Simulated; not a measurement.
# TiSeS monolayer, Janus: a soft mode frozen in, part 2 of 3

Wanted: the energy along a soft mode of TiSeS monolayer, Janus and the structure at the end.

DFT PBEsol, scalar-relativistic, plane waves, PAW.

So far, highest frequency on the path or at a solved wavevector (cm⁻¹): step 2 (the dispersion) 371. Also lowest frequency on the path (cm⁻¹): step 2 -82.6.

## 6. Relaxing from the distorted cell

Starting from the lowest point found, all atoms and the cell are let go, so that strain and other modes of the same symmetry can join in.

File input.yaml:

```yaml
crystal:
  lattice:
    - [3.4100483429, 0.0, 0.0]
    - [0.0, 5.9063769861, 0.0]
    - [0.0, 0.0, 30.0]
  atoms:
    - { symbol: Ti, position: [0.011730039, 0.0, 0.3353172443] }
    - { symbol: Ti, position: [0.488269961, 0.5, 0.3353172443] }
    - { symbol: S, position: [0.0025663404, 0.3333333333, 0.3801414236] }
    - { symbol: S, position: [0.4974336596, 0.8333333333, 0.3801414236] }
    - { symbol: Se, position: [0.4940224845, 0.1666666667, 0.2812079988] }
    - { symbol: Se, position: [0.0059775155, 0.6666666667, 0.2812079988] }
  periodic: [true, true, false]
kpoints:
  mp_grid: { grid: [10, 6, 1] }
hamiltonian:
  xc: pbesol
scf:
  occupations: { method: methfessel_paxton, width: 0.15 }
output:
  forces: true
  stress: true
  eigenvalues: true
  write_density: true
  write_potential: true
  elf: true
  volumetric_format: npy
relax:
  adjacent_minimum: "off"
  f_tol: 0.002
  max_steps: 120
  cell: { stress_2d_tol: 0.005 }
```

Launch:

```sh
> dft run input.yaml --threads 8 --pin off --max-ram 14336MiB --backend cpu --events-out ev --progress --plain --runs-dir out
```

Numbers of over 12 decimals in the logs are rounded to 6 here.

The program printed:

```text
[...]
Crystal: 6 atoms, lattice volume = 604.231 Å³
Basis set: ecut = 420 eV, 11829 PW (Γ), exchange–correlation on 48×80×432 points (8 copies of the dense FFT grid, shifted against one another)
Bands: 41, of which v1, the nominal top of the filled ones, is band 34 counted from 1 (33 counted from 0)
Symmetry: 2 space group operations
[...]
k-points: 24 of 60 (time reversal used)
[...]
SCF iter   1: F=—  HF=-17573.431694 eV  |F-HF|=—  |Δ(HF+E_count)|=         —  Δρ=3.09e-3  dr2=4.49e-1  ethr=1.77e-3  ⟨swp⟩=9.8  Hψ=5163  notcnv=0
[...]
SCF iter  10: F=-17573.388500 eV  HF=-17573.388500 eV  |F-HF|=1.21e-8  |Δ(HF+E_count)|=   3.59e-8  S|Δr|=    0.00e0  Δρ=2.54e-7  dr2=6.57e-10  ethr=6.24e-12  ⟨swp⟩=8.5  Hψ=6847  notcnv=0
SCF 1 converged in 10 iterations: F = -17573.388500 eV  dr2 = 6.57e-10
[...]
relax step   1: F+E_penalty+E_count = -17573.38849964 eV  Δ(F+E_penalty+E_count) = +0.000e0 eV  max|allowed force component| = 3.452e-2 eV/Å  Δτ_max = 0.0000 Å  P = +0.099 N/m  Ω = 604.231 Å³  fix = [c, alpha, beta]  reactions: c +0.000 N/m; alpha +0.000 N/m/rad  (10 SCF iters, dr2 threshold 1.00e-7 eV, accepted)
Crystal: 6 atoms, lattice volume = 605.238 Å³
Basis set: ecut = 420 eV, 11841 PW (Γ), exchange–correlation on 48×80×432 points (8 copies of the dense FFT grid, shifted against one another)
[...]
iter 1 solved again at ethr=3.32e-7 eV; its pass at ethr=3.10e-3 eV (dr2=2.26e-4 eV) is discarded
[...]
SCF iter   6: F=-17573.389034 eV  HF=-17573.389034 eV  |F-HF|=6.74e-8  |Δ(HF+E_count)|=   5.73e-8  S|Δr|=    0.00e0  Δρ=1.75e-6  dr2=8.85e-9  ethr=1.10e-10  ⟨swp⟩=16.9  Hψ=9841  notcnv=0
SCF 2 converged in 6 iterations: F = -17573.389034 eV  dr2 = 8.85e-9
relax step   2: F+E_penalty+E_count = -17573.38903445 eV  Δ(F+E_penalty+E_count) = -5.348e-4 eV  max|allowed force component| = 2.317e-2 eV/Å  Δτ_max = 0.0055 Å  P = +0.017 N/m  Ω = 605.238 Å³  energy of the carried Pulay correction = -1.634e-5 eV  fix = [c, alpha, beta]  reactions: c +0.000 N/m; alpha +0.000 N/m/rad  (6 SCF iters, dr2 threshold 7.45e-8 eV, accepted)
Crystal: 6 atoms, lattice volume = 605.277 Å³
[...]
SCF iter   6: F=-17573.389131 eV  HF=-17573.389131 eV  |F-HF|=1.47e-8  |Δ(HF+E_count)|=   8.26e-8  S|Δr|=    0.00e0  Δρ=1.57e-6  dr2=2.61e-8  ethr=4.93e-11  ⟨swp⟩=17.9  Hψ=9974  notcnv=0
SCF 3 converged in 6 iterations: F = -17573.389131 eV  dr2 = 2.61e-8
relax step   3: F+E_penalty+E_count = -17573.38913085 eV  Δ(F+E_penalty+E_count) = -9.640e-5 eV  max|allowed force component| = 1.232e-2 eV/Å  Δτ_max = 0.0025 Å  P = -0.014 N/m  Ω = 605.277 Å³  energy of the carried Pulay correction = -1.697e-5 eV  fix = [c, alpha, beta]  reactions: c +0.000 N/m; alpha +0.000 N/m/rad  (6 SCF iters, dr2 threshold 3.36e-8 eV, accepted)
[...]
relax step   4: F+E_penalty+E_count = -17573.38831216 eV  Δ(F+E_penalty+E_count) = +8.187e-4 eV  max|allowed force component| = 2.908e-2 eV/Å  Δτ_max = 0.0334 Å  P = +0.221 N/m  Ω = 603.411 Å³  energy of the carried Pulay correction = +1.333e-5 eV  fix = [c, alpha, beta]  (8 SCF iters, dr2 threshold 9.49e-9 eV, rejected (line search))
[...]
relax step   5: F+E_penalty+E_count = -17573.38908136 eV  Δ(F+E_penalty+E_count) = +4.950e-5 eV  max|allowed force component| = 2.255e-2 eV/Å  Δτ_max = 0.0167 Å  P = +0.004 N/m  Ω = 605.052 Å³  energy of the carried Pulay correction = -1.332e-5 eV  fix = [c, alpha, beta]  (11 SCF iters, rejected (line search))
[...]
relax step   6: F+E_penalty+E_count = -17573.38926309 eV  Δ(F+E_penalty+E_count) = -1.322e-4 eV  max|allowed force component| = 1.352e-2 eV/Å  Δτ_max = 0.0081 Å  P = +0.023 N/m  Ω = 605.186 Å³  energy of the carried Pulay correction = -1.550e-5 eV  fix = [c, alpha, beta]  reactions: c +0.000 N/m; alpha -0.000 N/m/rad  (11 SCF iters, accepted)
[...]
relax step   7: F+E_penalty+E_count = -17573.38929398 eV  Δ(F+E_penalty+E_count) = -3.089e-5 eV  max|allowed force component| = 1.017e-3 eV/Å  Δτ_max = 0.0011 Å  P = +0.003 N/m  Ω = 605.303 Å³  energy of the carried Pulay correction = -1.740e-5 eV  fix = [c, alpha, beta]  reactions: c +0.000 N/m; alpha +0.000 N/m/rad  (6 SCF iters, dr2 threshold 1.14e-8 eV, accepted)
[...]
relax step   8: F+E_penalty+E_count = -17573.38929421 eV  Δ(F+E_penalty+E_count) = -2.273e-7 eV  max|allowed force component| = 1.463e-3 eV/Å  Δτ_max = 0.0006 Å  P = +0.000 N/m  Ω = 605.343 Å³  energy of the carried Pulay correction = -1.805e-5 eV  fix = [c, alpha, beta]  reactions: c +0.000 N/m; alpha +0.000 N/m/rad  (10 SCF iters, accepted)
[...]
SCF iter   1: F=—  HF=-17573.386774 eV  |F-HF|=—  |Δ(HF+E_count)|=         —  Δρ=5.06e-5  dr2=3.33e-7  ethr=5.07e-7  ⟨swp⟩=5.0  Hψ=8701  notcnv=0
eigensolver tolerance schedule: the retry pair's looser diagonalisation over-reported the residual by 1035.22 of it (diagonalisation noise at 0.20 of the residual, at the tolerance the schedule requests for it); recorded, not acted on — ethr = c·dr2/N_el stays at c = 1.0e-1
[...]
SCF iter   2: F=—  HF=-17573.389310 eV  |F-HF|=—  |Δ(HF+E_count)|=   2.54e-3  S|Δr|=    0.00e0  Δρ=2.08e-6  dr2=1.01e-7  ethr=4.89e-10  ⟨swp⟩=4.9  Hψ=3012  notcnv=0
[...]
SCF iter   8: F=-17573.389310 eV  HF=-17573.389310 eV  |F-HF|=8.73e-11  |Δ(HF+E_count)|=  4.37e-10  S|Δr|=    0.00e0  Δρ=4.48e-9  dr2=7.72e-14  ethr=1.00e-12  ⟨swp⟩=7.9  Hψ=5626  notcnv=0
SCF 9 converged in 8 iterations: F = -17573.389310 eV  dr2 = 7.72e-14
relax step   9: F+E_penalty+E_count = -17573.38931041 eV  Δ(F+E_penalty+E_count) = -1.621e-5 eV  max|allowed force component| = 1.463e-3 eV/Å  Δτ_max = 0.0000 Å  P = +0.000 N/m  Ω = 605.343 Å³  fix = [c, alpha, beta]  reactions: c +0.000 N/m; alpha +0.000 N/m/rad  stress off target by 1.99e-3 N/m on what of the cell is left free  SCF on the basis re-selected at this cell (its energy is not comparable with the rows above)  (8 SCF iters)
basis re-selected at this cell: Δ(F+E_penalty+E_count) = -1.621e-5 eV, ΔP = +0.000 N/m vs the last step (what re-selecting the basis moved, of the pressure what is left beyond the Pulay correction that the steps carried, after the strain that the cell walked since its last selection, with what the two solves' SCF thresholds leave and, on support functions, any second-order correction that the steps lacked; it is no m [...]
SCF converged after 8 iterations
[...]
Free energy (F): -17573.389310 eV
[...]
Internal energy: -17573.392079 eV  (E = F + TS)
E sigma→0 (E₀):  -17573.390003 eV
Entropy (-TS):   0.002769 eV (0.461 meV/atom)
Fermi energy:    -5.453428 eV
[...]
--- Forces (eV/Å), atoms counted from 1 ---
  atom   1  Ti     0.00014982     0.00082684     0.00011173
  atom   2  Ti    -0.00014982     0.00082684     0.00011173
  atom   3  S     -0.00051714    -0.00146257    -0.00007897
  atom   4  S      0.00051714    -0.00146257    -0.00007897
  atom   5  Se     0.00048068     0.00063639    -0.00003258
  atom   6  Se    -0.00048068     0.00063639    -0.00003258
  max |Σ_I F_I| component: 1.33e-6 eV/Å
--- 2D stress c σ (N/m, compression-positive) ---
        0.001993       0.000000       0.000000
        0.000000      -0.001605      -0.000000
        0.000000      -0.000000      -0.000000
  P = ½ c Tr σ = 0.0002 N/m
--- Band table (eV; the first three rows and the last of 24) ---
  k-point 0: bands = [... 30 lower, -7.0999, -6.5159, -5.5160, -4.9849, -4.9821, -4.9619, -4.8974, -4.4468, ... 3 higher]
  k-point 1: bands = [... 30 lower, -6.8771, -6.5122, -5.8528, -5.5920, -5.3665, -4.7862, -4.4250, -4.1952, ... 3 higher]
  k-point 2: bands = [... 30 lower, -7.0373, -6.5722, -6.4647, -6.0090, -5.3084, -4.9020, -4.0511, -3.9737, ... 3 higher]
  k-point 23: bands = [... 30 lower, -7.4752, -7.4752, -6.5343, -6.5343, -5.4731, -5.4731, -3.9124, -3.9124, ... 3 higher]
--- Relaxed structure (8 steps of the walk, 6 accepted, 1 SCFs on fresh bases) ---
  F+E_penalty+E_count = -17573.38931041 eV   max|allowed force component| = 1.463e-3 eV/Å   (the final SCF, on the basis selected at the relaxed cell)
  cell:  # Å, volume = 605.3429 Å³
    - [3.409247, 0.0, 0.0]
    - [0.0, 5.918637, 0]
    - [0.0, 0, 30.0]
  atoms:
    - { symbol: Ti, position: [0.00886032, 0.000310195, 0.335306] }
    - { symbol: Ti, position: [0.491140, 0.500310, 0.335306] }
    - { symbol: S, position: [0.00124608, 0.332726, 0.380094] }
    - { symbol: S, position: [0.498754, 0.832726, 0.380094] }
    - { symbol: Se, position: [0.495251, 0.166964, 0.281267] }
    - { symbol: Se, position: [0.00474892, 0.666964, 0.281267] }
```

It took 93 s on 8 threads of Arm Neoverse V1, shared host; peak memory 1.7 GiB.

The steps of the relaxation:

```
step  energy less that of the first step (eV)  largest force component (eV/Å)  volume (Å³)
   1                                   0.0000                          0.0345       604.23
   2                                  -0.0005                          0.0232       605.24
   3                                  -0.0006                          0.0123       605.28
   4                                   0.0002                          0.0291       603.41
   5                                  -0.0006                          0.0226       605.05
   6                                  -0.0008                          0.0135       605.19
   7                                  -0.0008                          0.0010       605.30
   8                                  -0.0008                          0.0015       605.34
  9*                                  -0.0008                          0.0015       605.34
```

Relaxation steps marked * repeat the geometry before them on a plane-wave basis chosen anew for their cell, so energy and pressure can jump there. Relaxation steps 4, 5 were tried and not accepted.

The run keeps the 2 symmetry operations that it works with, so distortions that break them were not tested.

```csv
cell as run,before,after,change
a (Å),3.410,3.409,-0.0 %
b (Å),5.906,5.919,+0.2 %
```

Final coordinates:

```xyz
6
Lattice="3.4092 0.0000 0.0000 0.0000 5.9186 0.0000 0.0000 0.0000 30.0000" Properties=species:S:1:pos:R:3
Ti    0.0302    0.0018   10.0592
Ti    1.6744    2.9612   10.0592
S     0.0042    1.9693   11.4028
S     1.7004    4.9286   11.4028
Se    1.6884    0.9882    8.4380
Se    0.0162    3.9475    8.4380
```

Numbers from this step:

| Quantity | Value |
| --- | --- |
| area per atom | 3.363 Å² |

ELF in the bc plane at fractional x = 0.001, with atoms of Ti and S and Se within 0.2 Å of it. It is the smooth field of the valence electrons, not physical close to the nuclei.

Values, 24 rows by 16 columns, each cell a mean:
```
0.00 0.00 0.00 0.00 0.00 0.00 0.00 0.00 0.00 0.00 0.00 0.00 0.00 0.00 0.00 0.00
0.00 0.00 0.00 0.00 0.00 0.00 0.00 0.00 0.00 0.00 0.00 0.00 0.00 0.00 0.00 0.00
0.00 0.00 0.00 0.00 0.00 0.00 0.00 0.00 0.00 0.00 0.00 0.00 0.00 0.00 0.00 0.00
0.00 0.00 0.00 0.00 0.00 0.00 0.00 0.00 0.00 0.00 0.00 0.00 0.00 0.00 0.00 0.00
0.00 0.00 0.00 0.00 0.00 0.00 0.00 0.00 0.00 0.00 0.00 0.00 0.00 0.00 0.00 0.00
0.00 0.00 0.00 0.00 0.00 0.00 0.00 0.00 0.00 0.00 0.00 0.00 0.00 0.00 0.00 0.00
0.00 0.00 0.00 0.00 0.00 0.00 0.00 0.00 0.00 0.00 0.00 0.00 0.00 0.00 0.00 0.00
0.00 0.00 0.00 0.00 0.00 0.00 0.00 0.00 0.00 0.00 0.00 0.00 0.00 0.00 0.00 0.00
0.00 0.00 0.00 0.00 0.00 0.00 0.00 0.00 0.00 0.00 0.00 0.00 0.00 0.00 0.00 0.00
0.00 0.00 0.00 0.00 0.00 0.00 0.00 0.00 0.00 0.00 0.00 0.00 0.00 0.00 0.00 0.00
0.00 0.00 0.00 0.00 0.00 0.00 0.00 0.00 0.00 0.00 0.00 0.00 0.00 0.00 0.00 0.00
0.00 0.00 0.00 0.00 0.00 0.00 0.00 0.00 0.00 0.00 0.00 0.00 0.00 0.00 0.00 0.00
0.00 0.00 0.00 0.02 0.04 0.05 0.05 0.02 0.01 0.00 0.00 0.00 0.00 0.00 0.00 0.00
0.01 0.04 0.20 0.44 0.59 0.64 0.60 0.47 0.22 0.04 0.00 0.00 0.01 0.01 0.01 0.01
0.06 0.24 0.68 0.85 0.70 0.48 0.63 0.83 0.69 0.25 0.04 0.03 0.07 0.10 0.10 0.07
0.28 0.44 0.37 0.52 0.64 0.59 0.64 0.64 0.48 0.25 0.16 0.15 0.11 0.10 0.32 0.36
0.27 0.31 0.17 0.12 0.12 0.11 0.15 0.37 0.60 0.66 0.60 0.61 0.64 0.51 0.42 0.34
0.08 0.12 0.13 0.10 0.06 0.04 0.10 0.47 0.76 0.74 0.56 0.58 0.76 0.76 0.49 0.14
0.01 0.01 0.01 0.01 0.01 0.01 0.02 0.12 0.41 0.60 0.68 0.67 0.58 0.37 0.11 0.02
0.00 0.00 0.00 0.00 0.00 0.00 0.00 0.00 0.02 0.06 0.08 0.08 0.05 0.02 0.00 0.00
0.00 0.00 0.00 0.00 0.00 0.00 0.00 0.00 0.00 0.00 0.00 0.00 0.00 0.00 0.00 0.00
0.00 0.00 0.00 0.00 0.00 0.00 0.00 0.00 0.00 0.00 0.00 0.00 0.00 0.00 0.00 0.00
0.00 0.00 0.00 0.00 0.00 0.00 0.00 0.00 0.00 0.00 0.00 0.00 0.00 0.00 0.00 0.00
0.00 0.00 0.00 0.00 0.00 0.00 0.00 0.00 0.00 0.00 0.00 0.00 0.00 0.00 0.00 0.00
```
Columns run along b (5.9 Å), rows up along c (30.0 Å). Atoms in or near the plane, at fractional coordinates: Ti at (0.00, 0.34), S at (0.33, 0.38), Se at (0.67, 0.28).

Electrostatic potential energy in the bc plane at fractional x = 0.001, with atoms of Ti and S and Se within 0.2 Å of it. With pseudopotentials it is smooth inside the atoms' cores, unlike the true potential.

Ten even steps from '_' (-22 eV) to '@' (0 eV), each cell a mean:
```
@@@@@@@@@@@@@@@@@@@@@@@@@@@@@@@@
@@@@@@@@@@@@@@@@@@@@@@@@@@@@@@@@
@@@@@@@@@@@@@@@@@@@@@@@@@@@@@@@@
@@@@@@@@@@@@@@@@@@@@@@@@@@@@@@@@
@@@@@@@@@@@@@@@@@@@@@@@@@@@@@@@@
@@@@@@@@@@@@@@@@@@@@@@@@@@@@@@@@
@@@@@@@@@@@@@@@@@@@@@@@@@@@@@@@@
@@@@@@@@@@@@@@@@@@@@@@@@@@@@@@@@
@@@@@@@@@@@@@@@@@@@@@@@@@@@@@@@@
@@@@@@@@@@@@@@@@@@@@@@@@@@@@@@@@
@@@@@@@@@@@@@@@@@@@@@@@@@@@@@@@@
@@@@@@@@@@@@@@@@@@@@@@@@@@@@@@@@
@@@@@@@@@@@@@@@@@@@@@@@@@@@@@@@@
@@@@@@@@@@@@@@@@@@@@@@@@@@@@@@@@
%%%%##--______::##@@@@@@@@@@%%%%
____::==------++##%%%%%%##++..__
..::==##%%@@%%%%**--------==--::
@@@@@@@@@@@@@@%%==..::::..==%%@@
@@@@@@@@@@@@@@@@@@@@@@@@@@@@@@@@
@@@@@@@@@@@@@@@@@@@@@@@@@@@@@@@@
@@@@@@@@@@@@@@@@@@@@@@@@@@@@@@@@
@@@@@@@@@@@@@@@@@@@@@@@@@@@@@@@@
@@@@@@@@@@@@@@@@@@@@@@@@@@@@@@@@
@@@@@@@@@@@@@@@@@@@@@@@@@@@@@@@@
```
Columns run along b (5.9 Å; values clipped at the 3rd and 97th percentile), rows up along c (30.0 Å). Atoms in or near the plane, at fractional coordinates: Ti at (0.00, 0.34), S at (0.33, 0.38), Se at (0.67, 0.28).

Valence density in the bc plane at fractional x = 0.001, with atoms of Ti and S and Se within 0.2 Å of it. It is the smooth field of the valence electrons, not physical close to the nuclei.

Values in e/Å³, 24 rows by 16 columns, each cell a mean:
```
 0  0  0  0  0  0  0  0  0  0  0  0  0  0  0  0
 0  0  0  0  0  0  0  0  0  0  0  0  0  0  0  0
 0  0  0  0  0  0  0  0  0  0  0  0  0  0  0  0
 0  0  0  0  0  0  0  0  0  0  0  0  0  0  0  0
 0  0  0  0  0  0  0  0  0  0  0  0  0  0  0  0
 0  0  0  0  0  0  0  0  0  0  0  0  0  0  0  0
 0  0  0  0  0  0  0  0  0  0  0  0  0  0  0  0
 0  0  0  0  0  0  0  0  0  0  0  0  0  0  0  0
 0  0  0  0  0  0  0  0  0  0  0  0  0  0  0  0
 0  0  0  0  0  0  0  0  0  0  0  0  0  0  0  0
 0  0  0  0  0  0  0  0  0  0  0  0  0  0  0  0
 0  0  0  0  0  0  0  0  0  0  0  0  0  0  0  0
 0  0  0  0  0  0  0  0  0  0  0  0  0  0  0  0
 0  0  0  0  0  0  0  0  0  0  0  0  0  0  0  0
 0  0  0  1  1  1  1  1  0  0  0  0  0  0  0  0
 5  3  1  1  1  1  1  0  0  0  0  0  0  0  1  4
 3  1  0  0  0  0  0  0  0  1  4  3  1  0  1  2
 0  0  0  0  0  0  0  0  1  3 13 12  2  0  0  0
 0  0  0  0  0  0  0  0  0  0  0  0  0  0  0  0
 0  0  0  0  0  0  0  0  0  0  0  0  0  0  0  0
 0  0  0  0  0  0  0  0  0  0  0  0  0  0  0  0
 0  0  0  0  0  0  0  0  0  0  0  0  0  0  0  0
 0  0  0  0  0  0  0  0  0  0  0  0  0  0  0  0
 0  0  0  0  0  0  0  0  0  0  0  0  0  0  0  0
```
Columns run along b (5.9 Å), rows up along c (30.0 Å). Atoms in or near the plane, at fractional coordinates: Ti at (0.00, 0.34), S at (0.33, 0.38), Se at (0.67, 0.28).

The distorted start has space group Pc; the relaxation ends in Pc.

## 7. The new phase in its own primitive cell

The relaxed structure is symmetrised, reduced to its primitive cell and relaxed tightly, as its phonons need.

File input.yaml:

```yaml
crystal:
  lattice:
    - [3.4092469855, 0.0, 0.0]
    - [0.0, 5.9186371356, 0.0]
    - [0.0, 0.0, 30.0]
  atoms:
    - { symbol: Ti, position: [0.0088603204, 0.0003101947, 0.3353055625] }
    - { symbol: Ti, position: [0.4911396796, 0.5003101947, 0.3353055625] }
    - { symbol: S, position: [0.0012460809, 0.3327262464, 0.3800936697] }
    - { symbol: S, position: [0.4987539191, 0.8327262464, 0.3800936697] }
    - { symbol: Se, position: [0.4952510805, 0.1669635588, 0.2812674345] }
    - { symbol: Se, position: [0.0047489195, 0.6669635588, 0.2812674345] }
  periodic: [true, true, false]
kpoints:
  mp_grid: { grid: [10, 6, 1] }
hamiltonian:
  xc: pbesol
scf:
  occupations: { method: methfessel_paxton, width: 0.15 }
output:
  forces: true
  stress: true
  eigenvalues: true
relax:
  adjacent_minimum: "off"
  f_tol: 0.001
  max_steps: 60
  cell: { stress_2d_tol: 0.002 }
```

The program printed:

```text
[...]
Crystal: 6 atoms, lattice volume = 605.343 Å³
Basis set: ecut = 420 eV, 11845 PW (Γ), exchange–correlation on 48×80×432 points (8 copies of the dense FFT grid, shifted against one another)
Bands: 41, of which v1, the nominal top of the filled ones, is band 34 counted from 1 (33 counted from 0)
Symmetry: 2 space group operations
[...]
k-points: 24 of 60 (time reversal used)
[...]
cell:  # Å, volume = 605.3460 Å³
    - [3.409227, 0.0, 0.0]
    - [0.0, 5.918702, 0.0]
    - [0.0, 0.0, 30.0]
  atoms:
    - { symbol: Ti, position: [0.00891696, 0.000310504, 0.335306] }
    - { symbol: Ti, position: [0.491083, 0.500311, 0.335306] }
    - { symbol: S, position: [0.00118701, 0.332703, 0.380093] }
    - { symbol: S, position: [0.498813, 0.832703, 0.380093] }
    - { symbol: Se, position: [0.495322, 0.166986, 0.281268] }
    - { symbol: Se, position: [0.0046782, 0.666986, 0.281268] }
[key lines of the parts left out:]
SCF converged after 11 iterations
Free energy (F): -17573.389311 eV
Fermi energy:    -5.453400 eV
P = ½ c Tr σ = 0.0001 N/m
```

Elapsed: 31 s, on 8 threads; peak memory 1.7 GiB; 3.9 min of CPU time.

Little changed from the start: no atom moved by 0.005 Å and no cell edge by 0.1 %.

The largest force component left is 0.57 meV/Å, within the tolerances set.

(Continued in part 3 of 3.)

[Logs are printed without paths, hosts, clocks, repeated set-up lines and the standing remarks that a program may print on its own settings, such as how far it seeks lower states.]

[Hosts, paths, dates, database ids (printed as entryN), source tags and the programs' standing remarks are cut or masked in the printed files.]
